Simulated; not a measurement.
# Slab bands of Pb(111), 9 layers, H below

Wanted: the bands of Pb(111), 9 layers, H below, and its levels against the vacuum.

Method: plane-wave DFT, PBE, built-in PAW, in the first sound run; inputs show where later runs differ.

## 1. The structure

The cell holds 10 atoms: 9 Pb and 1 H. Its edges and angles: a = 3.500 Å, b = 3.500 Å, c = 41.763 Å, α = 90.0°, β = 90.0°, γ = 60.0°. Vacuum lies along c.

## 2. Relaxing the slab

The structure is relaxed first, because levels and dipoles at a surface follow the positions of the outer atoms.

Contents of input.yaml:

```yaml
crystal:
  lattice:
    - [3.5001785669, 0.0, 0.0]
    - [1.7500892834, 3.0312435567, 0.0]
    - [0.0, 0.0, 41.7630706599]
  atoms:
    - { symbol: Pb, position: [0.3333333333, 0.3333333333, 0.2370515349] }
    - { symbol: Pb, position: [0.6666666667, 0.6666666667, 0.3054824186] }
    - { symbol: Pb, position: [0.0, 0.0, 0.3739133023] }
    - { symbol: Pb, position: [0.3333333333, 0.3333333333, 0.442344186] }
    - { symbol: Pb, position: [0.6666666667, 0.6666666667, 0.5107750698] }
    - { symbol: Pb, position: [0.0, 0.0, 0.5792059535] }
    - { symbol: Pb, position: [0.3333333333, 0.3333333333, 0.6476368372] }
    - { symbol: Pb, position: [0.6666666667, 0.6666666667, 0.716067721] }
    - { symbol: Pb, position: [0.0, 0.0, 0.7844986047] }
    - { symbol: H, position: [0.0, 0.0, 0.2155013953] }
kpoints:
  mp_grid: { grid: [12, 12, 1] }
hamiltonian:
  xc: pbe
scf:
  occupations: { method: fermi_dirac, width: 0.1 }
  convergence: { dr2_threshold: 1.0e-08 }
efield:
  axis: 3
  dipole_correction: true
  ramp_position: 0.97
  ramp_width: 0.06
relax:
  f_tol: 0.01
  max_steps: 60
  constraints: [{ sites: [2, 3, 4, 5] }]
output:
  write_potential: true
  write_density: true
  volumetric_format: npy
```

Command:

```
> dft run input.yaml --threads 4 --pin off --max-ram 6144MiB --backend cpu --events-out ev --progress --plain --runs-dir out
```

Numbers of over 12 decimals in the logs are rounded to 6 here.

Log:

```text
Engine: dft, aarch64-unknown-linux-gnu
Pseudopotentials: kind: paw
Pseudopotential: Pb, paw, valence charge 14, recommended cutoff 420 eV (normal), Pb.paw
Pseudopotential: H, paw, valence charge 1, recommended cutoff 420 eV (normal), H.paw
Functional definition: PBE
  parameter kappa = 0.804
  parameter beta = 0.066725
  exchange = pbe_x(kappa = kappa, mu = beta*pi^2/3)
  correlation = pbe_c(beta = beta)
Crystal: 10 atoms, lattice volume = 443.102 Å³
Basis set: ecut = 420 eV, 8629 PW (Γ), exchange–correlation on 48×48×576 points (8 copies of the dense FFT grid, shifted against one another)
Bands: 77, of which v1, the nominal top of the filled ones, is band 64 counted from 1 (63 counted from 0)
Symmetry: 6 space group operations
Space group: P3m1 (ITA 156), of the structure as read, at distance tolerance 7.6e-5 Å
k-points: 19 of 144 (time reversal used)
Non-local potential: Pb, projectors of the file, l = 0: 2, l = 1: 2, l = 2: 2, l = 3: 2
Non-local potential: H, projectors of the file, l = 0: 2, l = 1: 1
PAW form: soft (Blöchl's): semilocal exchange-correlation on the pseudo side does not see the compensation charge
PAW one-centre angular grid: Pb, 590 points (default); XC on 64 Gauss nodes
PAW one-centre angular grid: H, 110 points (default); XC on 64 Gauss nodes
Initial density: superposition of atomic densities (neutral atoms: chi_scale 0, normalization atom), corrected by the library's trained network
Initial wavefunctions: pseudopotential atomic-orbital guess
Functional: x = pbe(κ = 0.804, μ = 0.219515), c = pbe(β = 0.066725)
SCF iter   1: F=—  HF=-107172.363106 eV  |F-HF|=—  |Δ(HF+E_count)|=         —  Δρ=1.24e-3  dr2=2.82e-1  ethr=1.77e-3  p=-0.008 e·Å  D=-3.34e-3 V/Å  ΔV_dip=0.14 eV  dr2_dipole=2.53e-1  V_vac-E_F(+/−)=3.76/3.62 eV  ⟨swp⟩=7.9  Hψ=5962  notcnv=0  defer=1
efield: sawtooth ramp at fractional position 0.9700 (set: `efield.ramp_position`, or a place that a band, a saddle search or an elastic batch's reference lends), width 0.0600; the density the first Hamiltonian is built on has a dipole p = -0.008 e·Å; the dipole correction subtracts the counter field D = -3.34e-3 V/Å, which shifts the + side's vacuum level by +0.14 eV against the − side's; the planar-averaged density in the ramp window peaks in size at 2.2e-5 e/Å³
preconditioner: auto → LDOS  [metal: Δε(μ)=0.004 eV  Ē_g=15.943 eV  σ=0.100 eV  W_gap=0.01  n_scr=94 (ndim 8)  ℏωp=19.9 eV  f_vac=0.359  D(μ)=5.68/eV (n_scr^D=20)  β→1.0]
SCF iter   2: F=—  HF=-107172.356683 eV  |F-HF|=—  |Δ(HF+E_count)|=   6.42e-3  Δρ=5.24e-4  dr2=9.45e-3  ethr=2.22e-4  p=0.005 e·Å  D=1.98e-3 V/Å  ΔV_dip=-0.08 eV  dr2_dipole=4.24e-3  V_vac-E_F(+/−)=3.74/3.83 eV  ⟨swp⟩=1.6  Hψ=1736  notcnv=0  defer=26
SCF iter   3: F=—  HF=-107172.356032 eV  |F-HF|=—  |Δ(HF+E_count)|=   6.51e-4  Δρ=4.85e-4  dr2=2.34e-3  ethr=7.44e-6  p=0.003 e·Å  D=1.40e-3 V/Å  ΔV_dip=-0.06 eV  dr2_dipole=3.16e-4  V_vac-E_F(+/−)=3.75/3.81 eV  ⟨swp⟩=2.0  Hψ=2645  notcnv=0  defer=26
SCF iter   4: F=—  HF=-107172.355558 eV  |F-HF|=—  |Δ(HF+E_count)|=   4.74e-4  Δρ=5.12e-5  dr2=4.65e-5  ethr=1.84e-6  p=0.004 e·Å  D=1.75e-3 V/Å  ΔV_dip=-0.07 eV  dr2_dipole=1.39e-6  V_vac-E_F(+/−)=3.75/3.82 eV  ⟨swp⟩=2.1  Hψ=2616  notcnv=0  defer=26
SCF iter   5: F=—  HF=-107172.355532 eV  |F-HF|=—  |Δ(HF+E_count)|=   2.53e-5  Δρ=1.41e-5  dr2=1.90e-6  ethr=3.66e-8  p=0.004 e·Å  D=1.64e-3 V/Å  ΔV_dip=-0.07 eV  dr2_dipole=3.42e-9  V_vac-E_F(+/−)=3.75/3.82 eV  ⟨swp⟩=2.0  Hψ=2640  notcnv=0  defer=26
SCF iter   6: F=—  HF=-107172.355728 eV  |F-HF|=—  |Δ(HF+E_count)|=   1.96e-4  Δρ=4.87e-6  dr2=2.74e-7  ethr=1.49e-9  p=0.004 e·Å  D=1.63e-3 V/Å  ΔV_dip=-0.07 eV  dr2_dipole=2.84e-10  V_vac-E_F(+/−)=3.75/3.82 eV  ⟨swp⟩=2.0  Hψ=2688  notcnv=0  defer=25
SCF iter   7: F=—  HF=-107172.355728 eV  |F-HF|=—  |Δ(HF+E_count)|=   7.64e-8  Δρ=1.56e-6  dr2=2.28e-8  ethr=2.15e-10  p=0.004 e·Å  D=1.63e-3 V/Å  ΔV_dip=-0.07 eV  dr2_dipole=5.41e-9  V_vac-E_F(+/−)=3.75/3.82 eV  ⟨swp⟩=2.0  Hψ=2624  notcnv=0  defer=25
SCF iter   8: F=-107172.355728 eV  HF=-107172.355728 eV  |F-HF|=1.73e-9  |Δ(HF+E_count)|=   5.88e-9  Δρ=3.74e-7  dr2=1.61e-9  ethr=7.87e-12  p=0.004 e·Å  D=1.62e-3 V/Å  ΔV_dip=-0.07 eV  dr2_dipole=4.24e-10  V_vac-E_F(+/−)=3.75/3.82 eV  ⟨swp⟩=9.2  Hψ=10058  notcnv=0
SCF 1 converged in 8 iterations: F = -107172.355728 eV  dr2 = 1.61e-9
  greatest PAW one-centre occupation: 0.979 electrons in one spin orbital (limit 2), on the Pb atom at site 0 (counted from 0), in its partial waves of l = 2
relax step   1: F+E_penalty+E_count = -107172.35572831 eV  Δ(F+E_penalty+E_count) = +0.000e0 eV  max|allowed force component| = 2.272e-1 eV/Å  Δτ_max = 0.0000 Å  (8 SCF iters, accepted)
Initial density: handed on by an earlier stage of this run
Initial wavefunctions: those handed on with the density
iter 1 solved again at ethr=1.20e-4 eV; its pass at ethr=3.10e-3 eV (dr2=1.52e-1 eV) is discarded
SCF iter   1: F=—  HF=-107172.405790 eV  |F-HF|=—  |Δ(HF+E_count)|=         —  Δρ=2.95e-3  dr2=1.53e-1  ethr=1.20e-4  p=0.004 e·Å  D=1.62e-3 V/Å  ΔV_dip=-0.07 eV  dr2_dipole=4.71e-2  V_vac-E_F(+/−)=3.76/3.83 eV  ⟨swp⟩=1.3  Hψ=5161  notcnv=0  defer=28
efield: sawtooth ramp at fractional position 0.9700 (set: `efield.ramp_position`, or a place that a band, a saddle search or an elastic batch's reference lends), width 0.0600; the density the first Hamiltonian is built on has a dipole p = 0.004 e·Å; the dipole correction subtracts the counter field D = 1.62e-3 V/Å, which shifts the + side's vacuum level by -0.07 eV against the − side's; the planar-averaged density in the ramp window peaks in size at 5.2e-7 e/Å³
preconditioner: auto → LDOS  [metal: Δε(μ)=0.010 eV  Ē_g=15.921 eV  σ=0.100 eV  W_gap=0.03  n_scr=94 (ndim 8)  ℏωp=19.9 eV  f_vac=0.354  D(μ)=5.59/eV (n_scr^D=20)  β→1.0]
SCF iter   2: F=—  HF=-107172.391872 eV  |F-HF|=—  |Δ(HF+E_count)|=   1.39e-2  Δρ=5.59e-4  dr2=9.69e-3  ethr=1.20e-4  p=0.021 e·Å  D=8.63e-3 V/Å  ΔV_dip=-0.36 eV  dr2_dipole=8.29e-4  V_vac-E_F(+/−)=3.78/4.14 eV  ⟨swp⟩=2.0  Hψ=1648  notcnv=0  defer=28
SCF iter   3: F=—  HF=-107172.392255 eV  |F-HF|=—  |Δ(HF+E_count)|=   3.84e-4  Δρ=3.86e-4  dr2=1.33e-3  ethr=7.63e-6  p=0.021 e·Å  D=8.66e-3 V/Å  ΔV_dip=-0.36 eV  dr2_dipole=2.15e-4  V_vac-E_F(+/−)=3.78/4.14 eV  ⟨swp⟩=2.1  Hψ=2650  notcnv=0  defer=28
SCF iter   4: F=—  HF=-107172.391964 eV  |F-HF|=—  |Δ(HF+E_count)|=   2.91e-4  Δρ=1.03e-4  dr2=1.35e-4  ethr=1.05e-6  p=0.022 e·Å  D=9.07e-3 V/Å  ΔV_dip=-0.38 eV  dr2_dipole=9.84e-7  V_vac-E_F(+/−)=3.78/4.16 eV  ⟨swp⟩=2.0  Hψ=2629  notcnv=0  defer=28
[...]
SCF iter   5: F=—  HF=-107172.418215 eV  |F-HF|=—  |Δ(HF+E_count)|=   1.20e-5  Δρ=2.01e-5  dr2=6.99e-6  ethr=1.43e-7  p=0.020 e·Å  D=8.18e-3 V/Å  ΔV_dip=-0.34 eV  dr2_dipole=3.10e-7  V_vac-E_F(+/−)=3.80/4.14 eV  ⟨swp⟩=2.4  Hψ=2476  notcnv=0  defer=26
SCF iter   6: F=—  HF=-107172.418381 eV  |F-HF|=—  |Δ(HF+E_count)|=   1.65e-4  Δρ=5.20e-6  dr2=1.85e-7  ethr=5.50e-9  p=0.020 e·Å  D=8.18e-3 V/Å  ΔV_dip=-0.34 eV  dr2_dipole=3.16e-9  V_vac-E_F(+/−)=3.80/4.14 eV  ⟨swp⟩=2.5  Hψ=2678  notcnv=0  defer=24
SCF iter   7: F=—  HF=-107172.418381 eV  |F-HF|=—  |Δ(HF+E_count)|=   2.11e-7  Δρ=1.51e-6  dr2=1.43e-8  ethr=1.46e-10  p=0.020 e·Å  D=8.19e-3 V/Å  ΔV_dip=-0.34 eV  dr2_dipole=9.71e-10  V_vac-E_F(+/−)=3.80/4.14 eV  ⟨swp⟩=2.0  Hψ=2647  notcnv=0  defer=24
SCF iter   8: F=-107172.418381 eV  HF=-107172.418381 eV  |F-HF|=4.16e-9  |Δ(HF+E_count)|=   8.45e-9  Δρ=4.64e-7  dr2=1.68e-9  ethr=7.87e-12  p=0.020 e·Å  D=8.19e-3 V/Å  ΔV_dip=-0.34 eV  dr2_dipole=7.39e-13  V_vac-E_F(+/−)=3.80/4.14 eV  ⟨swp⟩=9.1  Hψ=10042  notcnv=0
SCF 3 converged in 8 iterations: F = -107172.418381 eV  dr2 = 1.68e-9
relax step   3: F+E_penalty+E_count = -107172.41838078 eV  Δ(F+E_penalty+E_count) = -2.627e-2 eV  max|allowed force component| = 3.159e-2 eV/Å  Δτ_max = 0.1849 Å  (8 SCF iters, accepted)
[...]
relax step   4: F+E_penalty+E_count = -107172.41907063 eV  Δ(F+E_penalty+E_count) = -6.898e-4 eV  max|allowed force component| = 2.383e-2 eV/Å  Δτ_max = 0.0714 Å  (8 SCF iters, accepted)
SCF iter   1: F=—  HF=-107172.419297 eV  |F-HF|=—  |Δ(HF+E_count)|=         —  Δρ=2.12e-4  dr2=7.29e-4  ethr=5.35e-6  p=0.019 e·Å  D=7.84e-3 V/Å  ΔV_dip=-0.33 eV  dr2_dipole=3.53e-4  V_vac-E_F(+/−)=3.79/4.12 eV  ⟨swp⟩=3.4  Hψ=3336  notcnv=0  defer=44
efield: sawtooth ramp at fractional position 0.9700 (set: `efield.ramp_position`, or a place that a band, a saddle search or an elastic batch's reference lends), width 0.0600; the density the first Hamiltonian is built on has a dipole p = 0.019 e·Å; the dipole correction subtracts the counter field D = 7.84e-3 V/Å, which shifts the + side's vacuum level by -0.33 eV against the − side's; the planar-averaged density in the ramp window peaks in size at 1.3e-6 e/Å³
preconditioner: auto → LDOS  [metal: Δε(μ)=0.012 eV  Ē_g=15.912 eV  σ=0.100 eV  W_gap=0.03  n_scr=94 (ndim 8)  ℏωp=19.9 eV  f_vac=0.345  D(μ)=5.17/eV (n_scr^D=18)  β→1.0]
SCF iter   2: F=—  HF=-107172.419244 eV  |F-HF|=—  |Δ(HF+E_count)|=   5.25e-5  Δρ=5.17e-5  dr2=3.21e-5  ethr=5.74e-7  p=0.019 e·Å  D=7.79e-3 V/Å  ΔV_dip=-0.33 eV  dr2_dipole=3.73e-6  V_vac-E_F(+/−)=3.79/4.12 eV  ⟨swp⟩=1.8  Hψ=1715  notcnv=0  defer=44
SCF iter   3: F=—  HF=-107172.419231 eV  |F-HF|=—  |Δ(HF+E_count)|=   1.29e-5  Δρ=3.44e-5  dr2=9.15e-6  ethr=2.53e-8  p=0.019 e·Å  D=7.83e-3 V/Å  ΔV_dip=-0.33 eV  dr2_dipole=6.34e-7  V_vac-E_F(+/−)=3.79/4.12 eV  ⟨swp⟩=2.1  Hψ=2634  notcnv=0  defer=44
SCF iter   4: F=—  HF=-107172.419422 eV  |F-HF|=—  |Δ(HF+E_count)|=   1.90e-4  Δρ=8.08e-6  dr2=8.30e-7  ethr=7.20e-9  p=0.019 e·Å  D=7.84e-3 V/Å  ΔV_dip=-0.33 eV  dr2_dipole=6.13e-8  V_vac-E_F(+/−)=3.79/4.12 eV  ⟨swp⟩=2.0  Hψ=2630  notcnv=0  defer=44
SCF iter   5: F=—  HF=-107172.419422 eV  |F-HF|=—  |Δ(HF+E_count)|=   9.66e-8  Δρ=1.71e-6  dr2=3.53e-8  ethr=6.53e-10  p=0.019 e·Å  D=7.85e-3 V/Å  ΔV_dip=-0.33 eV  dr2_dipole=5.19e-9  V_vac-E_F(+/−)=3.79/4.12 eV  ⟨swp⟩=2.7  Hψ=2590  notcnv=0  defer=44
SCF iter   6: F=-107172.419422 eV  HF=-107172.419422 eV  |F-HF|=1.62e-9  |Δ(HF+E_count)|=   9.90e-9  Δρ=4.41e-7  dr2=1.56e-9  ethr=7.87e-12  p=0.019 e·Å  D=7.85e-3 V/Å  ΔV_dip=-0.33 eV  dr2_dipole=2.51e-11  V_vac-E_F(+/−)=3.79/4.12 eV  ⟨swp⟩=9.1  Hψ=9686  notcnv=0
SCF 5 converged in 6 iterations: F = -107172.419422 eV  dr2 = 1.56e-9
relax step   5: F+E_penalty+E_count = -107172.41942182 eV  Δ(F+E_penalty+E_count) = -3.512e-4 eV  max|allowed force component| = 2.190e-3 eV/Å  Δτ_max = 0.0177 Å  (6 SCF iters, accepted)
NSCF: frozen V_eff on 19 k-points
the band table was solved once a step of the walk had ended and its energy, with any forces and stress, was formed, with the checks that follow a solve (6802 applications of the Hamiltonian). They found nothing against the state; the energy, forces and stress were not computed again (output.eigenvalues in the input reference)
WARN: The output density's exchange-correlation potential varies sharply where the density is thin. Do not read a vacuum level from v_tot or v_xc, or from such a field of the output density. On a cell that repeats whose density bears no net charge and no dipole along the vacuum's axis use v_es (v_loc + v_h of the components); under efield.dipole_correction with no amplitude use v_es + v_field, which holds any externa [...]
SCF converged after 6 iterations
Free energy (F): -107172.419422 eV
Harris-Foulkes:  -107172.419422 eV  (|F-HF|=1.62e-9)
Internal energy: -107172.250984 eV  (E = F + TS)
E sigma→0 (E₀):  -107172.335203 eV
Entropy (-TS):   -0.168438 eV (-16.844 meV/atom)
Fermi energy:    5.305669 eV
Dipole field:    D = 0.007851 V/Å  (p = 0.019226 e·Å, saw-weighted, corrected)
Work function:   Φ+ = 3.7939 eV   Φ− = 4.1218 eV
Levels:          The Fermi level and band energies are counted from a zero that moves with the ramp; work functions are not
--- Per-component energies (eV) ---
  E_band       = -1044.334388
  E_kinetic    = 2611.290917
  E_local      = -139655.109277  (includes V_loc(G=0)·N_el)
  E_nonlocal   = 3147.182202
  E_hartree    = 68533.134337
  E_xc         = -1995.093495
  E_vxc        = -1202.686429  (∫ρ·V_xc dr)
  E_paw        = -93649.098743  (= ΣΔE_a)
  E_vpaw       = -3010.889073  (= ΣTr[D̂ρ^β])
  E_aug_tail   = -0.000608  (compensation charges beyond the density's cutoff)
  E_efield     = 0.000075  (sawtooth field / dipole correction)
  E_vefield    = -0.384648  (∫n·V_field dr)
  E_ewald      = 53835.443609
  E_smearing   = -0.168438  (= −TS)
  E_closure    = 0.000000  (closes the sum)
  Σ components = -107172.419422   (vs F -107172.419422, Δ=0.00e0)
--- Forces (eV/Å), atoms counted from 1 ---
  atom   1  Pb     0.00000000     0.00000000    -0.00194186
  atom   2  Pb     0.00000000     0.00000000     0.00219026
  atom   3  Pb     0.00000000     0.00000000    -0.21354855
  atom   4  Pb    -0.00000000    -0.00000000     0.03837199
  atom   5  Pb    -0.00000000     0.00000000    -0.01819297
  atom   6  Pb    -0.00000000    -0.00000000     0.19139829
  atom   7  Pb     0.00000000    -0.00000000     0.00163040
  atom   8  Pb     0.00000000     0.00000000    -0.00129903
  atom   9  Pb    -0.00000000    -0.00000000     0.00076566
  atom  10  H     -0.00000000    -0.00000000     0.00062908
  max |Σ_I F_I| component: 3.28e-6 eV/Å
--- Band table (eV; the first three rows and the last of 19) ---
  k-point 0: bands = [... 60 lower, 7.6291, 8.6514, 8.9938, 9.3444, 9.8699, 10.6025, 10.6393, 10.9770, ... 9 higher]
  k-point 1: bands = [... 60 lower, 7.6544, 8.7052, 8.9118, 9.3492, 9.6371, 9.7049, 9.8660, 10.0549, ... 9 higher]
  k-point 2: bands = [... 60 lower, 7.2147, 7.4698, 7.6969, 7.8443, 8.1038, 8.4024, 8.6287, 9.0346, ... 9 higher]
  k-point 18: bands = [... 60 lower, 3.2489, 3.3672, 3.5256, 3.6869, 3.8558, 4.0605, 4.2437, 4.4412, ... 9 higher]
--- Relaxed structure (5 steps of the walk, 5 accepted, 0 SCFs on fresh bases) ---
  F+E_penalty+E_count = -107172.41942182 eV   max|allowed force component| = 2.190e-3 eV/Å
  atoms:
    - { symbol: Pb, position: [0.333333, 0.333333, 0.231117] }
    - { symbol: Pb, position: [0.666667, 0.666667, 0.301923] }
    - { symbol: Pb, position: [0.0, 0.0, 0.3739133023] }
    - { symbol: Pb, position: [0.333333, 0.333333, 0.442344186] }
    - { symbol: Pb, position: [0.666667, 0.666667, 0.5107750698] }
    - { symbol: Pb, position: [0.0, 0.0, 0.5792059535] }
    - { symbol: Pb, position: [0.333333, 0.333333, 0.650712] }
    - { symbol: Pb, position: [0.666667, 0.666667, 0.723499] }
    - { symbol: Pb, position: [-5.2141261696922894e-18, 0, 0.791316] }
    - { symbol: H, position: [7.050151447853334e-18, 0, 0.206283] }
```

The job ended after 91 s (4 threads of Arm Neoverse V1, shared host; peak memory 1.2 GiB).

Step by step:

```
step  energy less that of the first step (eV)  largest force component (eV/Å)
   1                                   0.0000                          0.2272
   2                                  -0.0364                          0.2272
   3                                  -0.0627                          0.0316
   4                                  -0.0633                          0.0238
   5                                  -0.0637                          0.0022
```

Forces are held to the 6 operations that the run works with; a distortion that breaks them can't arise in this run.

The atoms that moved most (Å):

```
atom     dx     dy      dz  length
 H10  0.000  0.000  -0.385   0.385
 Pb8  0.000  0.000   0.310   0.310
 Pb9  0.000  0.000   0.285   0.285
 Pb1  0.000  0.000  -0.248   0.248
 Pb2  0.000  0.000  -0.149   0.149
 Pb7  0.000  0.000   0.128   0.128
```

Final coordinates:

```cif
data_structure
_symmetry_space_group_name_H-M 'P 1'
_symmetry_Int_Tables_number 1
_cell_length_a 3.5002
_cell_length_b 3.5002
_cell_length_c 41.7631
_cell_angle_alpha 90.000
_cell_angle_beta 90.000
_cell_angle_gamma 60.000
_cell_volume 443.10
loop_
_atom_site_label
_atom_site_type_symbol
_atom_site_fract_x
_atom_site_fract_y
_atom_site_fract_z
_atom_site_occupancy
Pb1 Pb 0.33333 0.33333 0.23112 1
Pb2 Pb 0.66667 0.66667 0.30192 1
Pb3 Pb 0.00000 0.00000 0.37391 1
Pb4 Pb 0.33333 0.33333 0.44234 1
Pb5 Pb 0.66667 0.66667 0.51078 1
Pb6 Pb 0.00000 0.00000 0.57921 1
Pb7 Pb 0.33333 0.33333 0.65071 1
Pb8 Pb 0.66667 0.66667 0.72350 1
Pb9 Pb 0.00000 0.00000 0.79132 1
H10 H 0.00000 0.00000 0.20628 1
```

Numbers from this step:

| Quantity | Value |
| --- | --- |
| energy at zero smearing | -107172.3352 eV |
| work function, upper face | 3.794 eV |
| work function, lower face | 4.122 eV |
| dipole along the normal | 0.01923 e·Å |
| step between the vacuum levels | -0.3278 eV |

The relaxation took 5 steps and lowered the energy by 0.064 eV; the largest force on the free atoms ends at 0.0022 eV/Å.

The work function of the upper face is 3.79 eV.

(Part 1 of 3 ends here.)

[Logs are printed without paths, hosts, clocks, repeated set-up lines and the standing remarks that a program may print on its own settings, such as how far it seeks lower states.]

[Hosts, paths, dates, database ids (printed as entryN), source tags and the programs' standing remarks are cut or masked in the printed files.]

[Maps of the electrostatic potential energy from the program leave out the sawtooth potential of an applied field or a dipole correction, so their vacuum need not be flat; planar profiles and work functions include it.]
